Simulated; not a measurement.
# F-GaN-H chair bilayer, AB: dipole of the cell against applied field, fitted and tested on a withheld row

System: F-GaN-H chair bilayer, AB, 2 H, 2 N, 2 Ga and 2 F in the cell. Cell as run: a = 3.248, b = 3.248, c = 26.515 Å, angles 90.0, 90.0, 120.0°, 8 atoms. From the study “F-GaN-H chair bilayer (AB) in a perpendicular field”.

Method: plane-wave DFT, PBE-D3(BJ), built-in PAW; response to a field along the normal, atoms held. The program's warnings: vacuum below Fermi, vacuum density over bound and xc potential rough in thin density. There is no gap over 0.03 eV, with or without the field. Spin-orbit coupling is left out.

The table, with one value held back:

```tsv
applied field (V/Å)	dipole of the cell (e·Å)
-0.3	-0.6093
-0.1	-0.5026
0	-0.4475
0.1	?
0.5	-0.1440
```

Q: Fit the rows given and predict the dipole of the cell at applied field = 0.1 V/Å.

**Law.** In a weak field the induced dipole is proportional to the field, so the points should lie on a straight line whose intercept is the permanent dipole. In symbols, p = c0 + c1 F, with dipole of the cell in e·Å.

**Fit.** Least squares on 4 rows: the means are 0.025 for F and -0.42585 for the value; the sums about the means are Sxx = 0.3475 and Sxy = 0.203635. So c1 = Sxy/Sxx = 0.586 and c0 = -0.42585 − c1 × 0.025 = -0.4405.

```tsv
applied field (V/Å)	computed	fit	computed − fit
-0.3	-0.6093	-0.61630	0.00700
-0.1	-0.5026	-0.49910	-0.00350
0	-0.4475	-0.44050	-0.00700
0.5	-0.1440	-0.14750	0.00350
```

The slope, 0.586 e Å²/V, is the response of the cell; times 14.40 eV Å it is a polarisability volume α of 8.44 Å³. Over the cell's area of 9.137 Å², 4πα/A = 11.6 Å, which in a slab model is d (1 − 1/ε).

**Prediction.** At applied field = 0.1 V/Å the law predicts -0.38190 e·Å. The computed value is -0.3907 e·Å, 0.00880 below the prediction (2.3 % of it). The row lies between fitted rows, so this is an interpolation. The miss is 1.6 times the rms residual of the fit, 0.00553.

Wall times in the study that this comes from, which may hold more runs than are used here (PBE-D3(BJ), GaHNF, 8 atoms, k-mesh 18×18×1, cutoff 420 eV), all on 2 threads of Arm Neoverse N1, shared host:

| run | runs | wall time |
| --- | --- | --- |
| SCF, bands and DOS | 2 | 3.3 to 3.9 min each |
| SCF and bands | 3 | 2.3 to 2.8 min each |

[Logs are printed without paths, hosts, clocks, repeated set-up lines and the standing remarks that a program may print on its own settings, such as how far it seeks lower states.]

[Hosts, paths, dates, database ids (printed as entryN), source tags and the programs' standing remarks are cut or masked in the printed files.]

[Maps of the electrostatic potential energy from the program leave out the sawtooth potential of an applied field or a dipole correction, so their vacuum need not be flat; planar profiles and work functions include it.]
